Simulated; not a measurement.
**4-layer H-GeGe-H chair (AA) in a perpendicular field**

Wanted: the out-of-plane response of the 4-layer H-GeGe-H chair (AA). A positive field points along +c.

Program: an electronic-structure code. Level of theory: plane-wave DFT, PBE-D3(BJ), built-in PAW (set soft_1); PAW set soft_1. Results are calculated unless marked as measured.

This is a report of a sequence of runs, with most program output left out.

### 1. Set-up

The cell holds 16 atoms: 8 H and 8 Ge. Cell: a = 3.960 Å, b = 3.960 Å, c = 75.380 Å, α = 90.0°, β = 90.0°, γ = 120.0°. Regions: layer 1: H-GeGe-H chair, 4 atoms (2 H and 2 Ge); layer 2: H-GeGe-H chair, 4 atoms (2 H and 2 Ge); layer 3: H-GeGe-H chair, 4 atoms (2 H and 2 Ge); layer 4: H-GeGe-H chair, 4 atoms (2 H and 2 Ge). Vacuum lies along c.

### 2. Relaxing the slab

The starting cell is a guess, so the in-plane lattice and the atoms are relaxed first, with the slab cut off from its images along the normal.

Contents of input.yaml:

```yaml
crystal:
  lattice:
    - [3.96, 0.0, 0.0]
    - [-1.98, 3.429460599, 0.0]
    - [0.0, 0.0, 75.3800000031]
  atoms:
    - { symbol: H, position: [0.6666666667, 0.3333333333, 0.3528787477] }
    - { symbol: Ge, position: [0.6666666667, 0.3333333333, 0.3729105864] }
    - { symbol: Ge, position: [0.3333333333, 0.6666666667, 0.383523481] }
    - { symbol: H, position: [0.3333333333, 0.6666666667, 0.4035553197] }
    - { symbol: H, position: [0.6666666667, 0.3333333333, 0.4340673919] }
    - { symbol: Ge, position: [0.6666666667, 0.3333333333, 0.4540992306] }
    - { symbol: Ge, position: [0.3333333333, 0.6666666667, 0.4647121252] }
    - { symbol: H, position: [0.3333333333, 0.6666666667, 0.4847439639] }
    - { symbol: H, position: [0.6666666667, 0.3333333333, 0.5152560361] }
    - { symbol: Ge, position: [0.6666666667, 0.3333333333, 0.5352878748] }
    - { symbol: Ge, position: [0.3333333333, 0.6666666667, 0.5459007694] }
    - { symbol: H, position: [0.3333333333, 0.6666666667, 0.5659326081] }
    - { symbol: H, position: [0.6666666667, 0.3333333333, 0.5964446803] }
    - { symbol: Ge, position: [0.6666666667, 0.3333333333, 0.616476519] }
    - { symbol: Ge, position: [0.3333333333, 0.6666666667, 0.6270894136] }
    - { symbol: H, position: [0.3333333333, 0.6666666667, 0.6471212523] }
  periodic: [true, true, false]
kpoints:
  mp_grid: { grid: [12, 12, 1] }
hamiltonian:
  xc: pbe
  dispersion: d3bj
  pseudopotentials: { kind: paw, paw: { folder: soft_1 } }
scf:
  occupations: { method: fermi_dirac, width: 0.05 }
  convergence: { dr2_threshold: 1.0e-09 }
relax:
  f_tol: 0.004
  max_steps: 90
  cell: {}
output:
  write_potential: true
  write_density: true
  volumetric_format: npy
```

Command:

```bash
$ dft run input.yaml --threads 4 --pin off --max-ram 8192MiB --backend cpu --events-out ev --progress --plain --runs-dir out
```

Run time: 3.7 min. Hardware: 4 threads of Intel Xeon Platinum 8488C (Sapphire Rapids), shared host; peak memory 2.9 GiB.

Relaxation path:

```csv
step,energy less that of the first step (eV),largest force component (eV/Å),volume (Å³)
1,0.0000,0.7442,1023.71
2,-0.1670,0.2232,1061.35
3,-0.2065,0.0707,1069.20
4,-0.2331,0.0916,1069.45
5,-0.2616,0.0371,1065.44
6,-0.2837,0.0178,1064.72
7,-0.3009,0.0151,1065.86
8,-0.3184,0.0200,1067.09
9,-0.3456,0.0255,1067.43
10,-0.3706,0.0247,1067.55
11,-0.3812,0.0167,1068.16
12,-0.3799,0.0326,1070.40
13,-0.3833,0.0125,1069.98
14,-0.3834,0.0123,1069.52
15,-0.3834,0.0001,1069.74
16*,-0.3896,0.0010,1069.74
```

Relaxation steps marked * repeat the geometry before them on a plane-wave basis chosen anew for their cell, so energy and pressure can jump there. Relaxation step 12 was tried and not accepted.

Forces are held to the 12 operations that the run works with; a distortion that breaks them can't arise in this run.

```csv
cell as run,before,after,change
a (Å),3.960,4.048,+2.2 %
b (Å),3.960,4.048,+2.2 %
```

The atoms that moved most (Å, along periodic axes as changes of fractional coordinates times the final cell, across vacuum about the mean position):

| atom | dx | dy | dz | length |
| --- | --- | --- | --- | --- |
| Ge2 | 0.000 | 0.000 | 1.972 | 1.972 |
| Ge15 | 0.000 | 0.000 | -1.972 | 1.972 |
| H4 | 0.000 | 0.000 | 1.944 | 1.944 |
| H13 | 0.000 | 0.000 | -1.944 | 1.944 |
| H16 | 0.000 | 0.000 | -1.931 | 1.931 |
| H1 | 0.000 | 0.000 | 1.931 | 1.931 |
| Ge14 | 0.000 | 0.000 | -1.907 | 1.907 |
| Ge3 | 0.000 | 0.000 | 1.907 | 1.907 |

The lattice constant a goes from 3.960 to 4.048 Å.

### 3. Single point, field 0

A sawtooth potential applies the field, turning back in the middle of the vacuum. With the dipole correction the typed value is the field outside the slab. The induced dipole is small, so the SCF threshold is tight.

The cell differs from the one that the last finished run ended in (c 75.380 → 36.317 Å).

Contents of input.yaml:

```yaml
crystal:
  lattice:
    - [4.0480497143, 0.0, 0.0]
    - [-2.0240248572, 3.5057138884, 0.0]
    - [0.0, 0.0, 36.317308773]
  atoms:
    - { symbol: H, position: [0.6666666667, 0.3333333333, 0.2478157194] }
    - { symbol: Ge, position: [0.6666666667, 0.3333333333, 0.2905116737] }
    - { symbol: Ge, position: [0.3333333333, 0.6666666667, 0.3107510625] }
    - { symbol: H, position: [0.3333333333, 0.6666666667, 0.353341744] }
    - { symbol: H, position: [0.6666666667, 0.3333333333, 0.3810782773] }
    - { symbol: Ge, position: [0.6666666667, 0.3333333333, 0.4236761789] }
    - { symbol: Ge, position: [0.3333333333, 0.6666666667, 0.4437658052] }
    - { symbol: H, position: [0.3333333333, 0.6666666667, 0.4863599943] }
    - { symbol: H, position: [0.6666666667, 0.3333333333, 0.5136400057] }
    - { symbol: Ge, position: [0.6666666667, 0.3333333333, 0.5562341948] }
    - { symbol: Ge, position: [0.3333333333, 0.6666666667, 0.5763238211] }
    - { symbol: H, position: [0.3333333333, 0.6666666667, 0.6189217227] }
    - { symbol: H, position: [0.6666666667, 0.3333333333, 0.646658256] }
    - { symbol: Ge, position: [0.6666666667, 0.3333333333, 0.6892489375] }
    - { symbol: Ge, position: [0.3333333333, 0.6666666667, 0.7094883263] }
    - { symbol: H, position: [0.3333333333, 0.6666666667, 0.7521842806] }
kpoints:
  mp_grid: { grid: [12, 12, 1] }
  band_path:
    path: [[0, 0, 0], [0.5, 0, 0], [0.33333333, 0.33333333, 0], [0, 0, 0]]
    npoints: 16
hamiltonian:
  xc: pbe
  dispersion: d3bj
  pseudopotentials: { kind: paw, paw: { folder: soft_1 } }
scf:
  occupations: { method: fermi_dirac, width: 0.02585 }
  convergence: { dr2_threshold: 1.0e-10 }
efield:
  axis: 3
  dipole_correction: true
  ramp_position: 0.97
  ramp_width: 0.06
  amplitude: 0
output:
  dos: { projected: true, e_range: [-6, 5] }
  write_potential: true
  write_density: true
  volumetric_format: npy
  elf: true
```

Elapsed: 25 s, on 4 threads; peak memory 2 GiB.

Numbers from this step:

| Property | Result |
| --- | --- |
| dipole along the normal | -1.78e-7 e·Å |
| gap along the path | 0.8759 eV |
| smallest direct gap along the path | 0.8759 eV |
| ionisation energy, upper face | 4.895 eV |
| electron affinity, upper face | 4.019 eV |
| gap, the smaller of path and mesh | 0.8759 eV |

Running mean over a fixed 2.5 Å (it still follows the layers) of the planar mean; the ramp of the sawtooth is left out. Electron's electrostatic potential energy less the Fermi level against z:

z (Å), electron's electrostatic potential energy less the Fermi level (eV) and a bar from the least value:
```
        4       4.44 ##############################
        5       4.44 ##############################
        6       4.44 ##############################
        7       4.40 ##############################
        8       3.86 ############################
        9       2.05 #####################
       10      -2.15 ######
       11      -3.94 
       12      -1.55 #########
       13       1.85 #####################
       14       1.02 ##################
       15      -2.73 ####
       16      -3.81 
       17      -0.85 ###########
       18       2.10 ######################
       19       0.40 ################
       20      -3.21 ###
       21      -3.49 ##
       22      -0.08 ##############
       23       2.23 ######################
       24      -0.22 #############
       25      -3.54 #
       26      -3.10 ###
       27       0.85 #################
       28       3.58 ###########################
       29       4.34 ##############################
       30       4.44 ##############################
       31       4.44 ##############################
       32       4.44 ##############################
```

The density of states has structure finer than the step of the table below, so its rows give means over 0.2 eV, whole bins alone (the curve runs from -6 to 2.41 eV). Peaks (eV: height): -4.40: 7.78, -3.99: 8.87, -3.82: 10.7, -3.63: 18.1, -3.52: 15.9, -3.16: 21.1, -3.11: 16.7.

The density of states by energy, zero at the Fermi level of the run, which the smearing sets inside the gap; means over each step:

energy (eV), density of states (states/eV a cell) and a bar:
```
     -4.8        0.0 
     -4.6        2.6 ######
     -4.4        5.2 ###########
     -4.2        4.9 ##########
     -4.0        5.4 ############
     -3.8        6.5 ##############
     -3.6       12.2 ##########################
     -3.4       10.0 #####################
     -3.2       14.1 ##############################
     -3.0       11.1 ########################
     -2.8        7.8 #################
     -2.6        6.4 ##############
     -2.4        5.5 ############
     -2.2        6.4 ##############
     -2.0        5.9 #############
     -1.8        4.1 #########
     -1.6        3.2 #######
     -1.4        2.7 ######
     -1.2        2.3 #####
     -1.0        1.9 ####
     -0.8        1.6 ###
     -0.6        1.1 ##
     -0.4        0.0 
     -0.2        0.0 
      0.0        0.0 
      0.2        0.0 
      0.4        0.0 
      0.6        0.0 
      0.8        0.1 
      1.0        0.2 
      1.2        0.3 #
      1.4        1.4 ###
      1.6        3.2 #######
      1.8        4.6 ##########
      2.0        5.3 ###########
      2.2        4.8 ##########
```

Projected DOS per atom over height of the atomic layer and energy from the Fermi level. Layers: H Ge Ge H H Ge Ge H H Ge Ge H H Ge Ge H from below.

Ten even steps from '_' (0.00 states/eV) to '@' (1.12 states/eV), each cell a mean:
```
__====____====____====____====__
__++++____====____====____++++__
__::::____::::____::::____::::__
________________________________
________________________________
________________________________
________________________________
________________________________
__....____....____....____....__
__::::____::::____::::____::::__
__----____----____----____----__
__++++____++++____++++____++++__
__++++__..****....****..__++++__
..++++::::****::::****::::++++..
**@@%%++==####====####==++%%@@**
==%%##----%%%%----%%%%----##%%==
..++++....--==::::==--....++++..
__--==..::====____====::..==--__
__________::::____::::__________
________________________________
________________________________
________________________________
```
Columns: height of the atomic layer (Å) from 9 to 27.3 (not evenly spaced); rows upwards: energy from the Fermi level (eV) from -5.96 to 2.41.

The electronic bands at the labelled points (eV, zero at the Fermi level of the run, which the smearing sets inside the gap):

```csv
point,band 57,band 58,band 59,band 60,band 61,band 62,band 63,band 64
Γ,-0.47,-0.47,-0.45,-0.45,0.42,0.62,0.79,0.80
halfway,-1.46,-1.42,-1.38,-1.36,1.63,1.75,1.91,2.03
M,-2.07,-2.03,-1.98,-1.96,1.33,1.35,1.45,1.51
halfway,-2.95,-2.94,-2.90,-2.84,2.69,2.80,3.02,3.13
K,-3.41,-3.41,-3.12,-3.12,3.04,3.18,3.18,3.46
halfway,-2.15,-2.08,-2.01,-1.99,3.09,3.11,3.19,3.20
Γ,-0.47,-0.47,-0.45,-0.45,0.42,0.62,0.79,0.80
```

Valence density in the ca plane at fractional y = 0.333, with atoms of H and Ge within 0.2 Å of it. It is the smooth field of the valence electrons, not physical close to the nuclei.

Ten steps, logarithmic in the rise over the least value, from '0' (0 e/Å³) to '9' (37 e/Å³), each cell a mean:
```
00000000000000000000000111100000000011110000
00000000000000000000111232110000011123211000
00000000000000000001222586210000122258731000
00000000000000000002323798310000133269841000
00000000000000000001222576210000122247631000
00000000000000000000011222100000001112211000
00000000000000000000000011100000000001110000
00000000000000000000000001100000000000110000
00000000000000000000000000000000000000010000
00000000000000000000000000000000000000010000
00000000000000000000000001100000000000110000
```
Columns run along c (16.0 Å, from fractional 0.05 to 0.49 of the cell), rows up along a (4.0 Å). Atoms in or near the plane, at fractional coordinates: H at (0.25, 0.67), Ge at (0.29, 0.67), H at (0.38, 0.67), Ge at (0.42, 0.67).

Electrostatic potential energy in the ca plane at fractional y = 0.333, with atoms of H and Ge within 0.2 Å of it. With pseudopotentials it is smooth inside the atoms' cores, unlike the true potential.

Ten even steps from '0' (-22 eV) to '9' (5 eV), each cell a mean:
```
99999999999999999999998656789999999876678999
99999999999999999999885101479999988620037899
99999999999999999995252010168999624301005899
99999999999999999982021011058999401201104899
99999999999999999996453010168999745300015899
99999999999999999999886212589999998631147999
99999999999999999999998767789999999876678999
99999999999999999999999888788999999988878899
99999999999999999999999987778999999998877899
99999999999999999999999988778999999998877899
99999999999999999999999888888999999988888899
```
Columns run along c (16.0 Å, from fractional 0.05 to 0.49 of the cell; values clipped at the 3rd and 97th percentile), rows up along a (4.0 Å). Atoms in or near the plane, at fractional coordinates: H at (0.25, 0.67), Ge at (0.29, 0.67), H at (0.38, 0.67), Ge at (0.42, 0.67).

ELF in the ca plane at fractional y = 0.333, with atoms of H and Ge within 0.2 Å of it. It is the smooth field of the valence electrons, not physical close to the nuclei.

Ten even steps from '0' (0.00 × 1e-1) to '9' (9.99 × 1e-1), each cell a mean:
```
00000000000000013677643456652000144345665310
00000000000000158999985334552002798533455300
00000000000000379999995212443006999621134300
00000000000001479999995141343007999623234300
00000000000000379999995222443005999632244300
00000000000000147999974334552001687533455300
00000000000000002566533456652100133345665310
00000000000000000011011356542110000135654321
00000000000000000000001245432232000024543323
00000000000000000000001245432232000024543323
00000000000000000011111356642110000135664211
```
Columns run along c (16.0 Å, from fractional 0.05 to 0.49 of the cell), rows up along a (4.0 Å). Atoms in or near the plane, at fractional coordinates: H at (0.25, 0.67), Ge at (0.29, 0.67), H at (0.38, 0.67), Ge at (0.42, 0.67).

The gap is 0.88 eV, with the valence edge 4.90 eV and the conduction edge 4.02 eV under the upper vacuum level.

### 4. Atoms held, field 0.1 V/Å

input.yaml, as its differences from that of step 3:

```diff
@@ -37,7 +37,6 @@
   dipole_correction: true
-  ramp_position: 0.97
-  ramp_width: 0.06
-  amplitude: 0
+  ramp_position: 0.9452
+  ramp_width: 0.1096
+  amplitude: 0.1
 output:
-  dos: { projected: true, e_range: [-6, 5] }
   write_potential: true
@@ -45,2 +44 @@
   volumetric_format: npy
-  elf: true
```

Elapsed: 26 s, on 4 threads; peak memory 1.8 GiB.

The dipole is 0.116 e·Å, and the gap 0.663 eV.

### 5. Single point, field -0.1 V/Å

input.yaml, as its differences from that of step 4:

```diff
@@ -39,3 +39,3 @@
   ramp_width: 0.1096
-  amplitude: 0.1
+  amplitude: -0.1
 output:
```

Run time: 26 s. Hardware: 4 threads; peak memory 1.8 GiB.

The dipole is -0.116 e·Å, and the gap 0.663 eV.

### 6. Single point, field 0.2 V/Å

input.yaml, as its differences from that of step 5:

```diff
@@ -39,3 +39,3 @@
   ramp_width: 0.1096
-  amplitude: -0.1
+  amplitude: 0.2
 output:
```

It took 27 s on 4 threads; peak memory 1.8 GiB; 1.8 min of CPU time.

The dipole is 0.231 e·Å, and the gap 0.357 eV.

[end of part 1 of 2]

[Logs are printed without paths, hosts, clocks, repeated set-up lines and the standing remarks that a program may print on its own settings, such as how far it seeks lower states.]

[Hosts, paths, dates, database ids (printed as entryN), source tags and the programs' standing remarks are cut or masked in the printed files.]

[Maps of the electrostatic potential energy from the program leave out the sawtooth potential of an applied field or a dipole correction, so their vacuum need not be flat; planar profiles and work functions include it.]

[The density of states shown here was stored with 400 of the rows of the run's finer table, so its peaks can read low, often by over a quarter, or be missed, and its means over a window can be off by a tenth or more.]
